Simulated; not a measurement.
# Simulated STM of Pd(100)-p(2x2)-I, hollow site, part 2 of 3

Wanted: filled- and empty-state images of Pd(100)-p(2x2)-I, hollow site.

Plane-wave DFT, PBE, built-in PAW (the session's first sound run).

So far, work function, upper face (eV): step 2 (relaxing the slab) 4.49.

## (3) Images and spectra

This step: plane-wave DFT, PBE, built-in PAW; Tersoff-Hamann images.

In the Tersoff-Hamann model the current follows the density of the states between the Fermi level and the bias, at the tip's place. That density is a faint tail, so the mesh is dense, empty bands are added and converged tightly, and narrow windows give the spectrum.

Input file input.yaml:

```yaml
crystal:
  lattice:
    - [5.5012907576, 0.0, 0.0]
    - [0.0, 5.5012907576, 0.0]
    - [0.0, 0.0, 24.8976466009]
  atoms:
    - { symbol: Pd, position: [0.25, 0.25, 0.3413977287] }
    - { symbol: Pd, position: [0.25, 0.75, 0.3413977287] }
    - { symbol: Pd, position: [0.75, 0.25, 0.3413977287] }
    - { symbol: Pd, position: [0.75, 0.75, 0.3413977287] }
    - { symbol: Pd, position: [0.0, 0.0, 0.4195175619] }
    - { symbol: Pd, position: [0.0, 0.5, 0.4195175619] }
    - { symbol: Pd, position: [0.5, 0.0, 0.4195175619] }
    - { symbol: Pd, position: [0.5, 0.5, 0.4195175619] }
    - { symbol: Pd, position: [0.25, 0.25, 0.4992640211] }
    - { symbol: Pd, position: [0.25, 0.75, 0.4998854723] }
    - { symbol: Pd, position: [0.75, 0.25, 0.4998854723] }
    - { symbol: Pd, position: [0.75, 0.75, 0.502158059] }
    - { symbol: Pd, position: [-0.0044247301, -0.0044247301, 0.5816291271] }
    - { symbol: Pd, position: [-0.0044247301, 0.5044247301, 0.5816291271] }
    - { symbol: Pd, position: [0.5044247301, -0.0044247301, 0.5816291271] }
    - { symbol: Pd, position: [0.5044247301, 0.5044247301, 0.5816291271] }
    - { symbol: I, position: [0.25, 0.25, 0.655219188] }
kpoints:
  mp_grid: { grid: [12, 12, 1] }
hamiltonian:
  xc: pbe
scf:
  occupations: { method: fermi_dirac, width: 0.05 }
  convergence: { dr2_threshold: 1.0e-09 }
  n_extra_bands: 33
efield:
  axis: 3
  dipole_correction: true
  ramp_position: 0.97
  ramp_width: 0.06
output:
  band_densities:
    - { e_range: [-0.3, 0] }
    - { e_range: [-1.0, 0] }
    - { e_range: [-2.0, 0] }
    - { e_range: [0, 0.3] }
    - { e_range: [0, 1.0] }
    - { e_range: [0, 2.0] }
    - { e_range: [-2.0, -1.8] }
    - { e_range: [-1.8, -1.6] }
    - { e_range: [-1.6, -1.4] }
    - { e_range: [-1.4, -1.2] }
    - { e_range: [-1.2, -1.0] }
    - { e_range: [-1.0, -0.8] }
    - { e_range: [-0.8, -0.6] }
    - { e_range: [-0.6, -0.4] }
    - { e_range: [-0.4, -0.2] }
    - { e_range: [-0.2, 0.0] }
    - { e_range: [0.0, 0.2] }
    - { e_range: [0.2, 0.4] }
    - { e_range: [0.4, 0.6] }
    - { e_range: [0.6, 0.8] }
    - { e_range: [0.8, 1.0] }
    - { e_range: [1.0, 1.2] }
    - { e_range: [1.2, 1.4] }
    - { e_range: [1.4, 1.6] }
    - { e_range: [1.6, 1.8] }
    - { e_range: [1.8, 2.0] }
  band_residual_tolerance: 0.0001
  dos: { projected: true, e_range: [-5, 4] }
  write_potential: true
  write_density: true
  volumetric_format: npy
```

Command:

```console
> dft run input.yaml --threads 4 --pin off --max-ram 12288MiB --backend cpu --events-out ev --progress --plain --runs-dir out
```

Numbers of over 12 decimals in the logs are rounded to 6 here.

Log:

```text
[...]
Crystal: 17 atoms, lattice volume = 753.507 Å³
Basis set: ecut = 420 eV, 14663 PW (Γ)
Bands: 186, of which v1, the nominal top of the filled ones, is band 153 counted from 1 (152 counted from 0)
Symmetry: 8 space group operations
[...]
k-points: 28 of 144
[...]
SCF iter   1: F=—  HF=-119074.875599 eV  |F-HF|=—  |Δ(HF+E_count)|=         —  Δρ=8.38e-3  dr2=3.30e0  ethr=1.77e-3  p=0.130 e·Å  D=3.13e-2 V/Å  ΔV_dip=-0.78 eV  dr2_dipole=3.93e-1  V_vac-E_F(+/−)=4.10/4.88 eV  ⟨swp⟩=8.2  Hψ=22958  notcnv=0  defer=170
[...]
SCF iter  16: F=-119074.785395 eV  HF=-119074.785395 eV  |F-HF|=4.37e-11  |Δ(HF+E_count)|=   3.17e-9  Δρ=1.74e-7  dr2=5.65e-10  ethr=1.00e-12  p=0.110 e·Å  D=2.64e-2 V/Å  ΔV_dip=-0.66 eV  dr2_dipole=8.08e-13  V_vac-E_F(+/−)=4.46/5.11 eV  ⟨swp⟩=18.8  Hψ=24611  notcnv=0
SCF 1 converged in 16 iterations: F = -119074.785395 eV  dr2 = 5.65e-10
[...]
SCF converged after 16 iterations
Free energy (F): -119074.785395 eV
[...]
Internal energy: -119074.485329 eV  (E = F + TS)
E sigma→0 (E₀):  -119074.635362 eV
Entropy (-TS):   -0.300066 eV (-17.651 meV/atom)
Fermi energy:    3.522417 eV
Dipole field:    D = 0.026435 V/Å  (p = 0.110078 e·Å, saw-weighted, corrected)
Work function:   Φ+ = 4.4568 eV   Φ− = 5.1149 eV
[...]
--- Band table (eV; the first three rows and the last of 28) ---
  k-point 0: bands = [... 149 lower, 3.5090, 3.6096, 3.6096, 3.8985, 3.9062, 4.0277, 4.1810, 4.7161, ... 29 higher]
  k-point 1: bands = [... 149 lower, 3.4890, 3.6295, 3.6389, 3.8405, 3.8482, 3.9661, 4.1179, 4.6261, ... 29 higher]
  k-point 2: bands = [... 149 lower, 3.5446, 3.6116, 3.6367, 3.6921, 3.7130, 3.8209, 3.9588, 4.2391, ... 29 higher]
  k-point 27: bands = [... 149 lower, 2.9181, 3.2555, 3.2555, 3.4677, 3.5010, 3.5283, 3.5283, 3.7042, ... 29 higher]
--- Band densities, each state counted as filled ---
  window                                       electrons  max residual (eV)  cut levels
  e_range: [-0.3, 0]                           12.152778             2.3e-6           0
  e_range: [-1, 0]                             37.777778             2.3e-6           0
  e_range: [-2, 0]                             71.666667             2.3e-6           0
  e_range: [0, 0.3]                             6.680556             1.5e-5           0
  e_range: [0, 1]                              10.194444             4.5e-5           0
  e_range: [0, 2]                              14.513889             4.5e-5           0
  e_range: [-2, -1.8]                           5.333333             1.8e-6           0
  e_range: [-1.8, -1.6]                         7.194444             1.8e-6           0
  e_range: [-1.6, -1.4]                         7.875000             1.9e-6           0
  e_range: [-1.4, -1.2]                         6.513889             1.6e-6           0
  e_range: [-1.2, -1]                           6.972222             2.1e-6           0
  e_range: [-1, -0.8]                           7.027778             1.9e-6           0
  e_range: [-0.8, -0.6]                         7.958333             2.1e-6           0
  e_range: [-0.6, -0.4]                         7.416667             2.0e-6           0
  e_range: [-0.4, -0.2]                         7.027778             2.1e-6           0
  e_range: [-0.2, 0]                            8.347222             2.3e-6           0
  e_range: [0, 0.2]                             5.347222             1.3e-5           0
  e_range: [0.2, 0.4]                           2.138889             1.5e-5           0
  e_range: [0.4, 0.6]                           1.027778             4.0e-5           0
  e_range: [0.6, 0.8]                           0.680556             3.2e-5           0
  e_range: [0.8, 1]                             1.000000             4.5e-5           0
  e_range: [1, 1.2]                             1.125000             2.5e-5           0
  e_range: [1.2, 1.4]                           0.500000             4.3e-5           0
  e_range: [1.4, 1.6]                           0.902778             2.8e-5           0
  e_range: [1.6, 1.8]                           0.958333             2.6e-5           0
  e_range: [1.8, 2]                             0.833333             2.8e-5           0
```

It took 1.7 min on 4 threads of Intel Xeon 6975P-C (Granite Rapids), shared host; peak memory 5.4 GiB.

Numbers from this step:

```yaml
energy_at_zero_smearing: -119074.6354 eV
work_function_upper_face: 4.457 eV
work_function_lower_face: 5.115 eV
dipole_along_the_normal: 0.1101 e·Å
decay_constant_at_minus_0p3_v: 1.224 Å⁻¹
decay_constant_at_minus_1_v: 1.259 Å⁻¹
decay_constant_at_minus_2_v: 1.293 Å⁻¹
decay_constant_at_plus_0p3_v: 1.177 Å⁻¹
decay_constant_at_plus_1_v: 1.114 Å⁻¹
decay_constant_at_plus_2_v: 1.043 Å⁻¹
step_between_the_vacuum_levels: -0.6582 eV
```

Tip height over the top atom over a1 and a2. Constant current at the density 2.634e-07 e/Å^3, sample bias +0.3 V.

Values in Å, 12 rows by 16 columns, each cell a mean:
```
4.91 4.98 5.03 5.06 5.07 5.05 5.02 4.97 4.88 4.80 4.71 4.64 4.61 4.65 4.72 4.81
4.80 4.87 4.93 4.96 4.97 4.95 4.92 4.86 4.77 4.68 4.59 4.51 4.48 4.52 4.60 4.70
4.74 4.81 4.86 4.90 4.91 4.89 4.86 4.80 4.71 4.61 4.51 4.43 4.40 4.44 4.53 4.63
4.77 4.84 4.89 4.93 4.94 4.92 4.89 4.83 4.74 4.65 4.55 4.47 4.44 4.48 4.57 4.66
4.87 4.94 4.99 5.02 5.03 5.01 4.98 4.93 4.84 4.75 4.66 4.59 4.56 4.60 4.68 4.77
4.98 5.04 5.09 5.12 5.13 5.12 5.08 5.03 4.95 4.87 4.78 4.71 4.69 4.72 4.80 4.88
5.08 5.14 5.19 5.21 5.22 5.21 5.18 5.13 5.06 4.98 4.90 4.83 4.80 4.84 4.91 4.99
5.14 5.20 5.24 5.26 5.27 5.26 5.23 5.19 5.11 5.04 4.96 4.90 4.87 4.90 4.97 5.05
5.16 5.22 5.26 5.29 5.30 5.29 5.26 5.21 5.14 5.06 4.99 4.92 4.90 4.93 5.00 5.08
5.15 5.21 5.25 5.28 5.29 5.27 5.25 5.20 5.13 5.05 4.97 4.91 4.89 4.92 4.99 5.07
5.10 5.16 5.21 5.24 5.24 5.23 5.20 5.16 5.08 5.00 4.92 4.86 4.83 4.87 4.94 5.02
5.03 5.09 5.14 5.16 5.17 5.16 5.13 5.08 5.00 4.92 4.84 4.77 4.74 4.78 4.85 4.94
```
Columns: a1 from 0 to 0.95; rows upwards: a2 from 0 to 0.95.

Tip height over the top atom over a1 and a2. Constant current at the density 9.335e-07 e/Å^3, sample bias +1 V.

Ten even steps from '0' (4.34 Å) to '9' (5.34 Å):
```
56677777665443222344
45666666654432111234
44555655544321101123
34455555443211000112
33445554433210000012
34455555443211000112
44555655544321101123
45666666654432111234
56677777665443222344
67778887776544333445
77888888877654434456
78899999887665444566
78999999987765545567
88999999988765555567
88999999988766555667
88999999988765555567
78999999987765545567
78899999887665444566
77888888877654434456
67778887776544333445
```
Columns: a1 from 0 to 0.95; rows upwards: a2 from 0 to 0.95.

Tip height over the top atom over a1 and a2. Constant current at the density 2.611e-06 e/Å^3, sample bias +2 V.

Ten even steps from '_' (4.41 Å) to '@' (5.35 Å):
```
++****##########****++==--::::::::::--==
==++++**********++++==--::::......::::--
--====++++++++++====--::::..______..::::
----====++++++====----::..__________..::
::--==============--::::..__________..::
----====++++++====----::..__________..::
--====++++++++++====--::::..______..::::
==++++**********++++==--::::......::::--
++****##########****++==--::::::::::--==
****####%%%%%%####****++==----::----==++
**##%%%%%%%%%%%%%%##****++==------==++**
##%%%%%%@@@@@@%%%%%%##**++==========++**
##%%%%@@@@@@@@@@%%%%####**++======++**##
%%%%@@@@@@@@@@@@@@%%%%##**++++==++++**##
%%%%@@@@@@@@@@@@@@%%%%##**++++==++++**##
%%%%@@@@@@@@@@@@@@%%%%##**++++==++++**##
##%%%%@@@@@@@@@@%%%%####**++======++**##
##%%%%%%@@@@@@%%%%%%##**++==========++**
**##%%%%%%%%%%%%%%##****++==------==++**
****####%%%%%%####****++==----::----==++
```
Columns: a1 from 0 to 0.95; rows upwards: a2 from 0 to 0.95.

Tip height over the top atom over a1 and a2. Constant current at the density 1.880e-05 e/Å^3, sample bias -0.3 V.

Values in Å, 12 rows by 16 columns, each cell a mean:
```
2.78 2.90 2.98 3.03 3.05 3.02 2.97 2.88 2.73 2.56 2.36 2.17 2.09 2.20 2.39 2.59
2.52 2.65 2.74 2.79 2.81 2.79 2.73 2.63 2.47 2.29 2.11 1.96 1.90 1.98 2.14 2.33
2.32 2.45 2.54 2.60 2.62 2.59 2.53 2.43 2.27 2.10 1.95 1.84 1.81 1.86 1.97 2.13
2.42 2.55 2.65 2.70 2.72 2.69 2.63 2.54 2.37 2.20 2.03 1.90 1.85 1.92 2.06 2.23
2.69 2.81 2.89 2.94 2.96 2.94 2.88 2.79 2.64 2.46 2.26 2.09 2.01 2.11 2.30 2.49
2.92 3.03 3.11 3.15 3.17 3.15 3.10 3.01 2.87 2.70 2.51 2.31 2.23 2.34 2.54 2.74
3.09 3.20 3.27 3.31 3.33 3.31 3.26 3.18 3.05 2.90 2.71 2.52 2.43 2.55 2.75 2.93
3.19 3.29 3.35 3.39 3.41 3.39 3.34 3.27 3.15 3.00 2.82 2.64 2.55 2.67 2.85 3.03
3.23 3.32 3.39 3.43 3.44 3.42 3.38 3.31 3.19 3.04 2.87 2.69 2.60 2.72 2.90 3.07
3.21 3.31 3.37 3.41 3.43 3.41 3.36 3.29 3.17 3.02 2.85 2.66 2.58 2.69 2.88 3.05
3.14 3.24 3.31 3.35 3.36 3.34 3.30 3.22 3.09 2.94 2.76 2.57 2.48 2.60 2.79 2.97
3.01 3.11 3.19 3.23 3.25 3.23 3.18 3.10 2.96 2.80 2.61 2.42 2.33 2.45 2.64 2.83
```
Columns: a1 from 0 to 0.95; rows upwards: a2 from 0 to 0.95.

Density over a1 and a2. Constant height 5 Å over the top atom, sample bias -2 V.

Ten even steps from '_' (1.35 × 1e-7 e/Å³) to '@' (9.41 × 1e-7 e/Å³):
```
::----==========----::......______......
..::::----------::::....______________..
....::::::::::::::......______________..
......::::::::::......__________________
........::::::........__________________
......::::::::::......__________________
....::::::::::::::......______________..
..::::----------::::....______________..
::----==========----::......______......
----==++++++++++==----::..............::
--==++****##****++==----::..........::--
==++**##%%%%%%##**++==--::::......::::--
++**##%%%%@@%%%%##**++==--::::..::::--==
++**%%%%@@@@@@%%%%**++==--::::::::::--==
++##%%@@@@@@@@@@%%##++==--::::::::::--==
++**%%%%@@@@@@%%%%**++==--::::::::::--==
++**##%%%%@@%%%%##**++==--::::..::::--==
==++**##%%%%%%##**++==--::::......::::--
--==++****##****++==----::..........::--
----==++++++++++==----::..............::
```
Columns: a1 from 0 to 0.95; rows upwards: a2 from 0 to 0.95.

Local density of states 4 A over the top atom against energy, zero at the Fermi level; values in e/(Å³ eV):

```
energy (eV)  mean over the cell  over I (atom 17)  over Pd (atom 13)
      -1.90              1.3e-6            4.3e-6             1.2e-6
      -1.70              1.9e-6            5.6e-6             1.7e-6
      -1.50              2.5e-6            8.2e-6             2.2e-6
      -1.30              1.7e-6            6.1e-6             1.4e-6
      -1.10              1.9e-6            6.3e-6             1.6e-6
      -0.90              1.8e-6            5.8e-6             1.6e-6
      -0.70              3.4e-6            1.1e-5             3.0e-6
      -0.50              2.7e-6            5.5e-6             2.6e-6
      -0.30              3.6e-6            9.6e-6             3.4e-6
      -0.10              6.0e-6            1.6e-5             5.7e-6
       0.10              8.5e-6            2.1e-5             8.4e-6
       0.30              9.6e-6            3.1e-5             8.6e-6
       0.50              2.7e-6            7.2e-6             2.6e-6
       0.70              9.5e-6            2.6e-5             8.7e-6
       0.90              1.3e-5            4.0e-5             1.2e-5
       1.10              9.4e-6            2.5e-5             8.8e-6
       1.30              4.0e-6            1.2e-5             3.6e-6
       1.50              6.3e-6            1.6e-5             5.9e-6
       1.70              2.0e-5            5.9e-5             1.8e-5
       1.90              2.2e-5            4.9e-5             2.1e-5
```

States from 0 to 1 eV. The planar mean of the window's density by height over the top atom:

```
height over the top atom (Å)  planar mean of the window's density (e/Å³)
                        1.50                                     0.00202
                        1.75                                     0.00121
                        2.00                                      7.1e-4
                        2.25                                      4.1e-4
                        2.50                                      2.4e-4
                        2.75                                      1.4e-4
                        3.00                                      8.0e-5
                        3.25                                      4.6e-5
                        3.50                                      2.6e-5
                        3.75                                      1.5e-5
                        4.00                                      8.6e-6
                        4.25                                      4.9e-6
                        4.50                                      2.8e-6
                        4.75                                      1.6e-6
                        5.00                                      9.3e-7
                        5.25                                      5.4e-7
                        5.50                                      3.1e-7
                        5.75                                      1.8e-7
                        6.00                                      1.0e-7
                        6.25                                      6.1e-8
                        6.50                                      3.6e-8
                        6.75                                      2.1e-8
                        7.00                                      1.3e-8
```

Projected DOS per atom over height of the atomic layer and energy from the Fermi level. Layers: Pd4 Pd4 Pd4 Pd4 I from below.

Ten even steps from '0' (0.01 states/eV) to '9' (2.87 states/eV), each cell a mean:
```
00000
00000
00000
00000
00000
00000
00000
00000
00000
56542
88751
96681
85681
95691
84481
89981
55651
55664
56661
47641
39724
02329
```
Columns: height of the atomic layer (Å) from 8.5 to 16.3; rows upwards: energy from the Fermi level (eV) from -4.97 to 3.92.

Band density in the ca plane at fractional y = 0.250, with atoms of Pd and I within 0.2 Å of it.

Ten steps, logarithmic in the rise over the least value, from '0' (0.00 Å⁻³) to '9' (0.55 Å⁻³), each cell a mean:
```
22322101110023331011100001000000000000000000
35666410000257764100000000000000000000000000
47888620001479986300000000000000000000000000
47999630001489996310000000000000000000000000
47888620001479986300000000000000000000000000
35666410000256764100000000000000000000000000
22222101110023321011100001100000000000000000
12111001110011111011100122210000000000000000
34444300110145543100001233321000000000000000
46888520000378885200001222221000000000000000
57999630001479996310002122221000000000000000
57999630001479996310002122221000000000000000
46878520000368885200001222221000000000000000
24444200110145543100001233321000000000000000
11111001110011111011100112210000000000000000
```
Columns run along c (16.0 Å, from fractional 0.30 to 0.94 of the cell), rows up along a (5.5 Å). Atoms in or near the plane, at fractional coordinates: Pd at (0.34, 0.25), Pd at (0.34, 0.75), Pd at (0.50, 0.25), Pd at (0.50, 0.75), I at (0.66, 0.25).

Band density in the ca plane at fractional y = 0.250, with atoms of Pd and I within 0.2 Å of it.

Ten steps, logarithmic in the rise over the least value, from '0' (0.0 Å⁻³) to '9' (1.6 Å⁻³), each cell a mean:
```
23332101111123321011110000000000000000000000
35666410111256663111110000000000000000000000
57898631001478986210100000000000000000000000
58999741001489996310000000000000000000000000
57898631001478885210100000000000000000000000
35666410111246663111110000000000000000000000
23332101111123321011110000000000000000000000
22221101111011211011100111110000000000000000
34554211111134542101001122211000000000000000
46887520001367875200001222221000000000000000
58999741001489986310001122121000000000000000
58999741001479986310001122121000000000000000
46787520001367874200001222221000000000000000
34454211111134542101001122211000000000000000
22221101111011211011100111110000000000000000
```
Columns run along c (16.0 Å, from fractional 0.30 to 0.94 of the cell), rows up along a (5.5 Å). Atoms in or near the plane, at fractional coordinates: Pd at (0.34, 0.25), Pd at (0.34, 0.75), Pd at (0.50, 0.25), Pd at (0.50, 0.75), I at (0.66, 0.25).

Band density in the ca plane at fractional y = 0.250, with atoms of Pd and I within 0.2 Å of it.

Ten steps, logarithmic in the rise over the least value, from '0' (0.0 Å⁻³) to '9' (3.0 Å⁻³), each cell a mean:
```
23433211211123321112211000000000000000000000
35666421111246653111111000000000000000000000
47899631011478885211110000000000000000000000
58999741002489996310110000000000000000000000
47898631011478885211110000000000000000000000
35666421111246653111111000000000000000000000
23333111211123321112211000000000000000000000
22322111221112221111211111110000000000000000
34554311111234542111111222211000000000000000
46888531111367874211111222221000000000000000
58999741002489986310011122221000000000000000
58999741002479986310011122221000000000000000
46787531111367774211111222221000000000000000
34554311111234542111111222211000000000000000
22322111221112221111211111110000000000000000
```
Columns run along c (16.0 Å, from fractional 0.30 to 0.94 of the cell), rows up along a (5.5 Å). Atoms in or near the plane, at fractional coordinates: Pd at (0.34, 0.25), Pd at (0.34, 0.75), Pd at (0.50, 0.25), Pd at (0.50, 0.75), I at (0.66, 0.25).

By hand: a state at energy E under a flat barrier decays with κ = 0.512 √(barrier in eV) Å⁻¹. For the window at +0.3 V the mean barrier is 4.46 − (+0.15) = 4.31 eV, so κ = 1.06 Å⁻¹ for states at the zone centre; the fit gives 1.18 Å⁻¹. It is larger, as for states with momentum along the surface, which decay faster.

Over the biases and setpoints the corrugation runs from 0.78 to 2.0 Å.

(Continued in part 3 of 3.)

[Logs are printed without paths, hosts, clocks, repeated set-up lines and the standing remarks that a program may print on its own settings, such as how far it seeks lower states.]

[Hosts, paths, dates, database ids (printed as entryN), source tags and the programs' standing remarks are cut or masked in the printed files.]
